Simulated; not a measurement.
## The 1T-ZrSe2 monolayer between two gates

Aim: charge, voltage and capacitance of the 1T-ZrSe2 monolayer in a field-effect set-up.

Calculated with an electronic-structure code; plane-wave DFT, PBE-D3(BJ), built-in PAW.

## (1) The structure

The cell holds 3 atoms: 2 Se and 1 Zr. Its edges and angles: a = 3.800 Å, b = 3.800 Å, c = 37.963 Å, α = 90.0°, β = 90.0°, γ = 120.0°. Vacuum lies along c.

## (2) Relaxation

The starting cell is a guess, so the in-plane lattice and the atoms are relaxed first, with the slab cut off from its images along the normal.

Contents of input.yaml:

```yaml
crystal:
  lattice:
    - [3.8, 0.0, 0.0]
    - [-1.9, 3.2908965344, 0.0]
    - [0.0, 0.0, 37.9633461679]
  atoms:
    - { symbol: Se, position: [0.6666666667, 0.3333333333, 0.4543856573] }
    - { symbol: Zr, position: [0.0, 0.0, 0.5] }
    - { symbol: Se, position: [0.3333333333, 0.6666666667, 0.5456143427] }
  periodic: [true, true, false]
kpoints:
  mp_grid: { grid: [12, 12, 1] }
hamiltonian:
  xc: pbe
  dispersion: d3bj
scf:
  occupations: { method: fermi_dirac, width: 0.05 }
  convergence: { dr2_threshold: 1.0e-09 }
relax:
  f_tol: 0.004
  max_steps: 90
  cell: {}
output:
  write_potential: true
  write_density: true
  volumetric_format: npy
```

Started as:

```
$ dft run input.yaml --threads 4 --pin off --max-ram 8192MiB --backend cpu --events-out ev --progress --plain --runs-dir out
```

Numbers of over 12 decimals in the logs are rounded to 6 here.

The log of the run:

```text
Warning: relax.cell: scf.convergence.dr2_threshold = 1e-9 eV is looser than the 1.65506566831e-10 eV advised for a relaxation that steers and ends on the stress (1e-10 eV for each atom of the cell: 3, times the square of relax.cell.stress_2d_tol = 0.05 N/m over 13.5 Å (the atoms' height at the walk's start and 5 Å past either face), 3.714e-2 GPa, over a crystal's default 0.05). What an SCF threshold leaves in a stress goes as its square root, and in the free energy as the threshold itself, and one threshold admits the most on a small cell: [figures from the program's tests cut] Set scf.convergence.dr2_threshold to 1.65506566831e-10 eV or tighter. [rest of the remark cut]
Engine: dft, aarch64-unknown-linux-gnu
Pseudopotentials: kind: paw
Pseudopotential: Se, paw, valence charge 16, recommended cutoff 420 eV (normal), Se.paw
Pseudopotential: Zr, paw, valence charge 12, recommended cutoff 420 eV (normal), Zr.paw
Functional definition: PBE
  parameter kappa = 0.804
  parameter beta = 0.066725
  exchange = pbe_x(kappa = kappa, mu = beta*pi^2/3)
  correlation = pbe_c(beta = beta)
Crystal: 3 atoms, lattice volume = 474.747 Å³
Basis set: ecut = 420 eV, 9307 PW (Γ), exchange–correlation on 54×54×512 points (8 copies of the dense FFT grid, shifted against one another)
Bands: 27, of which v1, the nominal top of the filled ones, is band 22 counted from 1 (21 counted from 0)
Symmetry: 12 space group operations
Space group: P-3m1 (ITA 164), of the structure as read, at distance tolerance 7.8e-5 Å
k-points: 19 of 144
Non-local potential: Se, projectors of the file, l = 0: 2, l = 1: 2, l = 2: 3, l = 3: 1
Non-local potential: Zr, projectors of the file, l = 0: 3, l = 1: 2, l = 2: 2, l = 3: 2
PAW form: soft (Blöchl's): semilocal exchange-correlation on the pseudo side does not see the compensation charge
PAW one-centre angular grid: Se, 590 points (default); XC on 64 Gauss nodes
PAW one-centre angular grid: Zr, 590 points (default); XC on 64 Gauss nodes
Initial density: superposition of atomic densities (neutral atoms: chi_scale 0, normalization atom), corrected by the library's trained network
Initial wavefunctions: pseudopotential atomic-orbital guess
Functional: x = pbe(κ = 0.804, μ = 0.219515), c = pbe(β = 0.066725)
SCF iter   1: F=—  HF=-15126.633117 eV  |F-HF|=—  |Δ(HF+E_count)|=         —  Δρ=5.63e-4  dr2=2.95e-3  ethr=1.77e-3  ⟨swp⟩=10.7  Hψ=2942  notcnv=0
preconditioner: auto → LDOS  [insulator: Δε(μ)=0.147 eV  Ē_g=7.345 eV  σ=0.050 eV  W_gap=0.60  n_scr=22 (ndim 8)  ℏωp=6.8 eV  f_vac=0.810  D(μ)=0.27/eV (n_scr^D=2)  ε∞_Penn≈1.9  β→1.0]
SCF iter   2: F=—  HF=-15126.633192 eV  |F-HF|=—  |Δ(HF+E_count)|=   7.49e-5  Δρ=7.34e-4  dr2=1.68e-2  ethr=6.70e-6  ⟨swp⟩=3.9  Hψ=1535  notcnv=0  defer=3
SCF iter   3: F=—  HF=-15126.630828 eV  |F-HF|=—  |Δ(HF+E_count)|=   2.36e-3  Δρ=3.73e-4  dr2=2.28e-3  ethr=6.70e-6  ⟨swp⟩=3.3  Hψ=1099  notcnv=0  defer=3
SCF iter   4: F=—  HF=-15126.630509 eV  |F-HF|=—  |Δ(HF+E_count)|=   3.19e-4  Δρ=4.73e-5  dr2=3.66e-5  ethr=5.18e-6  ⟨swp⟩=2.1  Hψ=633  notcnv=0  defer=3
SCF iter   5: F=—  HF=-15126.630508 eV  |F-HF|=—  |Δ(HF+E_count)|=   4.37e-7  Δρ=2.17e-5  dr2=5.25e-6  ethr=8.31e-8  ⟨swp⟩=4.0  Hψ=1214  notcnv=0  defer=3
SCF iter   6: F=—  HF=-15126.630516 eV  |F-HF|=—  |Δ(HF+E_count)|=   7.62e-6  Δρ=2.52e-6  dr2=2.21e-8  ethr=1.19e-8  ⟨swp⟩=2.3  Hψ=671  notcnv=0  defer=3
SCF iter   7: F=—  HF=-15126.630597 eV  |F-HF|=—  |Δ(HF+E_count)|=   8.13e-5  Δρ=7.26e-7  dr2=3.21e-9  ethr=5.02e-11  ⟨swp⟩=3.9  Hψ=1202  notcnv=0  defer=3
SCF iter   8: F=-15126.630597 eV  HF=-15126.630597 eV  |F-HF|=3.65e-9  |Δ(HF+E_count)|=   9.16e-9  Δρ=3.00e-7  dr2=5.35e-10  ethr=2.27e-12  ⟨swp⟩=11.3  Hψ=3518  notcnv=0
SCF 1 converged in 8 iterations: F = -15126.630597 eV  dr2 = 5.35e-10
  greatest PAW one-centre occupation: 1.000 electrons in one spin orbital (limit 2), on the Se atom at site 2 (counted from 0), in its partial waves of l = 2
relax step   1: F+E_penalty+E_count = -15126.63059727 eV  Δ(F+E_penalty+E_count) = +0.000e0 eV  max|allowed force component| = 1.419e0 eV/Å  Δτ_max = 0.0000 Å  P = -3.691 N/m  Ω = 474.747 Å³  fix = [c, alpha, beta]  reactions: c -0.000 N/m  (8 SCF iters, accepted)
Crystal: 3 atoms, lattice volume = 470.161 Å³
Basis set: ecut = 420 eV, 9235 PW (Γ), exchange–correlation on 54×54×512 points (8 copies of the dense FFT grid, shifted against one another)
Initial density: handed on by an earlier stage of this run
Initial wavefunctions: those handed on with the density
iter 1 solved again at ethr=6.10e-4 eV; its pass at ethr=3.10e-3 eV (dr2=2.68e-1 eV) is discarded
SCF iter   1: F=—  HF=-15126.897121 eV  |F-HF|=—  |Δ(HF+E_count)|=         —  Δρ=3.94e-3  dr2=2.71e-1  ethr=6.10e-4  ⟨swp⟩=1.8  Hψ=3211  notcnv=0
preconditioner: auto → Resta (q_TF=auto, 1.838 Å⁻¹)  ε∞=1.8  [insulator: Δε(μ)=0.445 eV  Ē_g=7.777 eV  σ=0.050 eV  W_gap=0.97  n_scr=22 (ndim 8)  ℏωp=6.9 eV  f_vac=0.820  D(μ)=0.02/eV (n_scr^D=0)  ε∞_Penn≈1.8  vacuum switching on, ρ_ref=4.4e-3 e/Å³]
SCF iter   2: F=—  HF=-15126.875548 eV  |F-HF|=—  |Δ(HF+E_count)|=   2.16e-2  Δρ=3.20e-3  dr2=1.43e-1  ethr=6.10e-4  ⟨swp⟩=3.7  Hψ=887  notcnv=0
SCF iter   3: F=—  HF=-15126.848775 eV  |F-HF|=—  |Δ(HF+E_count)|=   2.68e-2  Δρ=1.02e-3  dr2=4.66e-3  ethr=3.26e-4  ⟨swp⟩=3.1  Hψ=955  notcnv=0
SCF iter   4: F=—  HF=-15126.847993 eV  |F-HF|=—  |Δ(HF+E_count)|=   7.82e-4  Δρ=2.40e-4  dr2=2.75e-4  ethr=1.06e-5  ⟨swp⟩=3.3  Hψ=882  notcnv=0
SCF iter   5: F=—  HF=-15126.848000 eV  |F-HF|=—  |Δ(HF+E_count)|=   6.21e-6  Δρ=6.41e-5  dr2=1.98e-5  ethr=6.25e-7  ⟨swp⟩=3.9  Hψ=1119  notcnv=0
SCF iter   6: F=—  HF=-15126.848031 eV  |F-HF|=—  |Δ(HF+E_count)|=   3.11e-5  Δρ=1.70e-5  dr2=1.12e-6  ethr=4.49e-8  ⟨swp⟩=2.8  Hψ=788  notcnv=0
SCF iter   7: F=—  HF=-15126.848118 eV  |F-HF|=—  |Δ(HF+E_count)|=   8.70e-5  Δρ=3.91e-6  dr2=7.01e-8  ethr=2.54e-9  ⟨swp⟩=3.9  Hψ=1164  notcnv=0
SCF iter   8: F=—  HF=-15126.848118 eV  |F-HF|=—  |Δ(HF+E_count)|=   2.10e-7  Δρ=1.06e-6  dr2=6.85e-9  ethr=1.59e-10  ⟨swp⟩=3.7  Hψ=1140  notcnv=0
SCF iter   9: F=-15126.848118 eV  HF=-15126.848118 eV  |F-HF|=6.33e-10  |Δ(HF+E_count)|=   8.90e-9  Δρ=2.14e-7  dr2=3.99e-10  ethr=2.27e-12  ⟨swp⟩=11.7  Hψ=3555  notcnv=0
SCF 2 converged in 9 iterations: F = -15126.848118 eV  dr2 = 3.99e-10
relax step   2: F+E_penalty+E_count = -15126.84811801 eV  Δ(F+E_penalty+E_count) = -2.175e-1 eV  max|allowed force component| = 4.613e-1 eV/Å  Δτ_max = 0.1950 Å  P = +0.489 N/m  Ω = 470.161 Å³  energy of the carried Pulay correction = +6.284e-5 eV  fix = [c, alpha, beta]  reactions: c +0.000 N/m  (9 SCF iters, accepted)
Crystal: 3 atoms, lattice volume = 467.038 Å³
Basis set: ecut = 420 eV, 9199 PW (Γ), exchange–correlation on 54×54×512 points (8 copies of the dense FFT grid, shifted against one another)
iter 1 solved again at ethr=3.77e-5 eV; its pass at ethr=3.10e-3 eV (dr2=1.66e-2 eV) is discarded
SCF iter   1: F=—  HF=-15126.873403 eV  |F-HF|=—  |Δ(HF+E_count)|=         —  Δρ=1.02e-3  dr2=1.43e-2  ethr=3.77e-5  ⟨swp⟩=2.2  Hψ=2917  notcnv=0
preconditioner: auto → Resta (q_TF=auto, 1.840 Å⁻¹)  ε∞=1.8  [insulator: Δε(μ)=0.457 eV  Ē_g=7.837 eV  σ=0.050 eV  W_gap=0.98  n_scr=22 (ndim 8)  ℏωp=6.9 eV  f_vac=0.815  D(μ)=0.02/eV (n_scr^D=0)  ε∞_Penn≈1.8  vacuum switching on, ρ_ref=4.5e-3 e/Å³]
SCF iter   2: F=—  HF=-15126.872468 eV  |F-HF|=—  |Δ(HF+E_count)|=   9.36e-4  Δρ=8.14e-4  dr2=9.56e-3  ethr=3.26e-5  ⟨swp⟩=2.9  Hψ=852  notcnv=0
SCF iter   3: F=—  HF=-15126.870923 eV  |F-HF|=—  |Δ(HF+E_count)|=   1.54e-3  Δρ=3.14e-4  dr2=5.11e-4  ethr=2.17e-5  ⟨swp⟩=2.6  Hψ=824  notcnv=0
SCF iter   4: F=—  HF=-15126.870841 eV  |F-HF|=—  |Δ(HF+E_count)|=   8.19e-5  Δρ=8.28e-5  dr2=7.44e-5  ethr=1.16e-6  ⟨swp⟩=3.0  Hψ=859  notcnv=0
SCF iter   5: F=—  HF=-15126.870840 eV  |F-HF|=—  |Δ(HF+E_count)|=   1.38e-6  Δρ=1.84e-5  dr2=1.66e-6  ethr=1.69e-7  ⟨swp⟩=3.1  Hψ=879  notcnv=0
SCF iter   6: F=—  HF=-15126.870925 eV  |F-HF|=—  |Δ(HF+E_count)|=   8.47e-5  Δρ=5.25e-6  dr2=1.19e-7  ethr=3.78e-9  ⟨swp⟩=3.6  Hψ=1008  notcnv=0
SCF iter   7: F=—  HF=-15126.870925 eV  |F-HF|=—  |Δ(HF+E_count)|=   2.29e-7  Δρ=1.87e-6  dr2=4.68e-8  ethr=2.71e-10  ⟨swp⟩=3.1  Hψ=1044  notcnv=0
SCF iter   8: F=—  HF=-15126.870925 eV  |F-HF|=—  |Δ(HF+E_count)|=   4.38e-8  Δρ=4.42e-7  dr2=1.98e-9  ethr=1.06e-10  ⟨swp⟩=3.1  Hψ=786  notcnv=0
SCF iter   9: F=-15126.870925 eV  HF=-15126.870925 eV  |F-HF|=3.38e-10  |Δ(HF+E_count)|=   2.61e-9  Δρ=1.00e-7  dr2=1.67e-10  ethr=2.27e-12  ⟨swp⟩=11.0  Hψ=3414  notcnv=0
SCF 3 converged in 9 iterations: F = -15126.870925 eV  dr2 = 1.67e-10
relax step   3: F+E_penalty+E_count = -15126.87092501 eV  Δ(F+E_penalty+E_count) = -2.281e-2 eV  max|allowed force component| = 3.844e-2 eV/Å  Δτ_max = 0.0545 Å  P = -0.399 N/m  Ω = 467.038 Å³  energy of the carried Pulay correction = +1.060e-4 eV  fix = [c, alpha, beta]  reactions: c -0.000 N/m  (9 SCF iters, accepted)
[...]
relax step   4: F+E_penalty+E_count = -15126.87196786 eV  Δ(F+E_penalty+E_count) = -1.043e-3 eV  max|allowed force component| = 7.769e-3 eV/Å  Δτ_max = 0.0016 Å  P = -0.115 N/m  Ω = 464.486 Å³  energy of the carried Pulay correction = +1.414e-4 eV  fix = [c, alpha, beta]  reactions: c -0.000 N/m  (7 SCF iters, accepted)
[...]
relax step   5: F+E_penalty+E_count = -15126.87207862 eV  Δ(F+E_penalty+E_count) = -1.108e-4 eV  max|allowed force component| = 5.574e-4 eV/Å  Δτ_max = 0.0010 Å  P = -0.010 N/m  Ω = 463.478 Å³  energy of the carried Pulay correction = +1.555e-4 eV  fix = [c, alpha, beta]  reactions: c -0.000 N/m  (6 SCF iters, accepted)
Initial wavefunctions: pseudopotential atomic-orbital guess (no wavefunctions were taken with the density)
iter 1 solved again at ethr=6.28e-7 eV; its pass at ethr=3.10e-3 eV (dr2=2.76e-4 eV) is discarded
SCF iter   1: F=—  HF=-15126.871808 eV  |F-HF|=—  |Δ(HF+E_count)|=         —  Δρ=8.38e-6  dr2=4.72e-8  ethr=6.28e-7  ⟨swp⟩=5.9  Hψ=4782  notcnv=0
eigensolver tolerance schedule: the retry pair's looser diagonalisation over-reported the residual by 5849.57 of it (diagonalisation noise at an unbounded share of the residual, at the tolerance the schedule requests for it); recorded, not acted on — ethr = c·dr2/N_el stays at c = 1.0e-1
preconditioner: auto → Resta (q_TF=auto, 1.843 Å⁻¹)  ε∞=1.8  [insulator: Δε(μ)=0.380 eV  Ē_g=7.839 eV  σ=0.050 eV  W_gap=0.95  n_scr=22 (ndim 8)  ℏωp=6.9 eV  f_vac=0.816  D(μ)=0.04/eV (n_scr^D=0)  ε∞_Penn≈1.8  vacuum switching on, ρ_ref=4.5e-3 e/Å³]
SCF iter   2: F=—  HF=-15126.871903 eV  |F-HF|=—  |Δ(HF+E_count)|=   9.51e-5  Δρ=4.29e-6  dr2=1.26e-8  ethr=1.07e-10  ⟨swp⟩=4.8  Hψ=1588  notcnv=0
SCF iter   3: F=—  HF=-15126.871903 eV  |F-HF|=—  |Δ(HF+E_count)|=   2.66e-8  Δρ=1.43e-6  dr2=1.78e-9  ethr=2.87e-11  ⟨swp⟩=2.7  Hψ=797  notcnv=0
SCF iter   4: F=—  HF=-15126.871903 eV  |F-HF|=—  |Δ(HF+E_count)|=   4.31e-9  Δρ=3.58e-7  dr2=1.02e-9  ethr=2.27e-12  ⟨swp⟩=16.5  Hψ=4040  notcnv=0
SCF iter   5: F=-15126.871903 eV  HF=-15126.871903 eV  |F-HF|=1.42e-10  |Δ(HF+E_count)|=  1.49e-10  Δρ=1.24e-7  dr2=6.63e-11  ethr=2.27e-12  ⟨swp⟩=8.9  Hψ=2777  notcnv=0
SCF 6 converged in 5 iterations: F = -15126.871903 eV  dr2 = 6.63e-11
relax step   6: F+E_penalty+E_count = -15126.87190312 eV  Δ(F+E_penalty+E_count) = +1.755e-4 eV  max|allowed force component| = 6.628e-4 eV/Å  Δτ_max = 0.0000 Å  P = -0.009 N/m  Ω = 463.478 Å³  fix = [c, alpha, beta]  reactions: c -0.000 N/m  stress off target by 9.12e-3 N/m on what of the cell is left free  SCF on the basis re-selected at this cell (its energy is not comparable with the rows above)  (5 SCF iters)
basis re-selected at this cell: Δ(F+E_penalty+E_count) = +1.755e-4 eV, ΔP = +0.001 N/m vs the last step (what re-selecting the basis moved, of the pressure what is left beyond the Pulay correction that the steps carried, after the strain that the cell walked since its last selection, with what the two solves' SCF thresholds leave and, on support functions, any second-order correction that the steps lacked; it is no m [...]
SCF converged after 5 iterations
Free energy (F): -15126.871903 eV
Harris-Foulkes:  -15126.871903 eV  (|F-HF|=1.42e-10)
Internal energy: -15126.871394 eV  (E = F + TS)
E sigma→0 (E₀):  -15126.871648 eV
Entropy (-TS):   -0.000510 eV (-0.170 meV/atom)
Fermi energy:    -5.354925 eV
--- Per-component energies (eV) ---
  E_band       = -1522.261008
  E_kinetic    = 570.183853
  E_local      = -117943.451683  (includes V_loc(G=0)·N_el)
  E_nonlocal   = -1114.135325
  E_hartree    = 58496.944335
  E_xc         = -371.086391
  E_vxc        = -388.470244  (∫ρ·V_xc dr)
  E_paw        = -6775.246075  (= ΣΔE_a)
  E_vpaw       = 359.725585  (= ΣTr[D̂ρ^β])
  E_aug_tail   = -0.001162  (compensation charges beyond the density's cutoff)
  E_ewald      = 52010.739527
  E_disp       = -0.818473  (pairwise vdW)
  E_smearing   = -0.000510  (= −TS)
  E_closure    = -0.000000  (closes the sum)
  Σ components = -15126.871903   (vs F -15126.871903, Δ=0.00e0)
--- Forces (eV/Å), atoms counted from 1 ---
  atom   1  Se    -0.00000000     0.00000000    -0.00066281
  atom   2  Zr    -0.00000000     0.00000000     0.00000000
  atom   3  Se     0.00000000    -0.00000000     0.00066281
  max |Σ_I F_I| component: 1.08e-19 eV/Å
--- 2D stress c σ (N/m, compression-positive) ---
       -0.009124       0.000000      -0.000000
        0.000000      -0.009124      -0.000000
       -0.000000      -0.000000      -0.000000
  P = ½ c Tr σ = -0.0091 N/m
--- Band table (eV; the first three rows and the last of 19) ---
  k-point 0: bands = [... 18 lower, -8.0266, -6.7693, -5.5205, -5.5205, -4.4181, -4.4181, -3.8999, -1.0433, ... 1 higher]
  k-point 1: bands = [... 18 lower, -7.9926, -6.5658, -6.1205, -5.7853, -4.3501, -4.1301, -3.7305, -1.4917, ... 1 higher]
  k-point 2: bands = [... 18 lower, -7.9154, -7.1643, -6.3271, -6.2004, -4.4859, -3.6606, -3.3948, -1.9331, ... 1 higher]
  k-point 18: bands = [... 18 lower, -9.0219, -7.7235, -7.7235, -7.5811, -3.6161, -3.1120, -3.1120, -1.0952, ... 1 higher]
  the weakly bound empty levels are not read free of the cell's end (no_gap_told)
--- Relaxed structure (5 steps of the walk, 5 accepted, 1 SCFs on fresh bases) ---
  F+E_penalty+E_count = -15126.87190312 eV   max|allowed force component| = 6.628e-4 eV/Å   (the final SCF, on the basis selected at the relaxed cell)
  cell:  # Å, volume = 463.4785 Å³
    - [3.754631, 0.0, 0]
    - [-1.877315, 3.251605, 0]
    - [0, 0, 37.9633461679]
  atoms:
    - { symbol: Se, position: [0.666667, 0.333333, 0.458016] }
    - { symbol: Zr, position: [0, 0, 0.500000] }
    - { symbol: Se, position: [0.333333, 0.666667, 0.541984] }
```

Run time: 19 s. Hardware: 4 threads of Arm Neoverse V2, shared host; peak memory 0.88 GiB.

Relaxation path:

```csv
step,energy less that of the first step (eV),largest force component (eV/Å),volume (Å³)
1,0.0000,1.4191,474.75
2,-0.2175,0.4613,470.16
3,-0.2403,0.0384,467.04
4,-0.2414,0.0078,464.49
5,-0.2415,0.0006,463.48
6*,-0.2413,0.0007,463.48
```

Relaxation steps marked * repeat the geometry before them on a plane-wave basis chosen anew for their cell, so energy and pressure can jump there.

The run keeps the 12 symmetry operations that it works with, so distortions that break them were not tested.

```csv
cell as run,before,after,change
a (Å),3.800,3.755,-1.2 %
b (Å),3.800,3.755,-1.2 %
```

The atoms that moved most (Å, along periodic axes as changes of fractional coordinates times the final cell, across vacuum about the mean position):

```csv
atom,dx,dy,dz,length
Se3,0.000,0.000,-0.138,0.138
Se1,0.000,0.000,0.138,0.138
```

Final coordinates:

```cif
data_structure
_symmetry_space_group_name_H-M 'P 1'
_symmetry_Int_Tables_number 1
_cell_length_a 3.7546
_cell_length_b 3.7546
_cell_length_c 37.9633
_cell_angle_alpha 90.000
_cell_angle_beta 90.000
_cell_angle_gamma 120.000
_cell_volume 463.48
loop_
_atom_site_label
_atom_site_type_symbol
_atom_site_fract_x
_atom_site_fract_y
_atom_site_fract_z
_atom_site_occupancy
Se1 Se 0.66667 0.33333 0.45802 1
Zr2 Zr 0.00000 0.00000 0.50000 1
Se3 Se 0.33333 0.66667 0.54198 1
```

This step gave:

```
energy at zero smearing : -15126.8716 eV
```

The lattice constant a goes from 3.800 to 3.755 Å.

[end of part 1 of 4]

[Logs are printed without paths, hosts, clocks, repeated set-up lines and the standing remarks that a program may print on its own settings, such as how far it seeks lower states.]

[Hosts, paths, dates, database ids (printed as entryN), source tags and the programs' standing remarks are cut or masked in the printed files.]

[Maps of the electrostatic potential energy from the program leave out the sawtooth potential of an applied field or a dipole correction, so their vacuum need not be flat; planar profiles and work functions include it.]
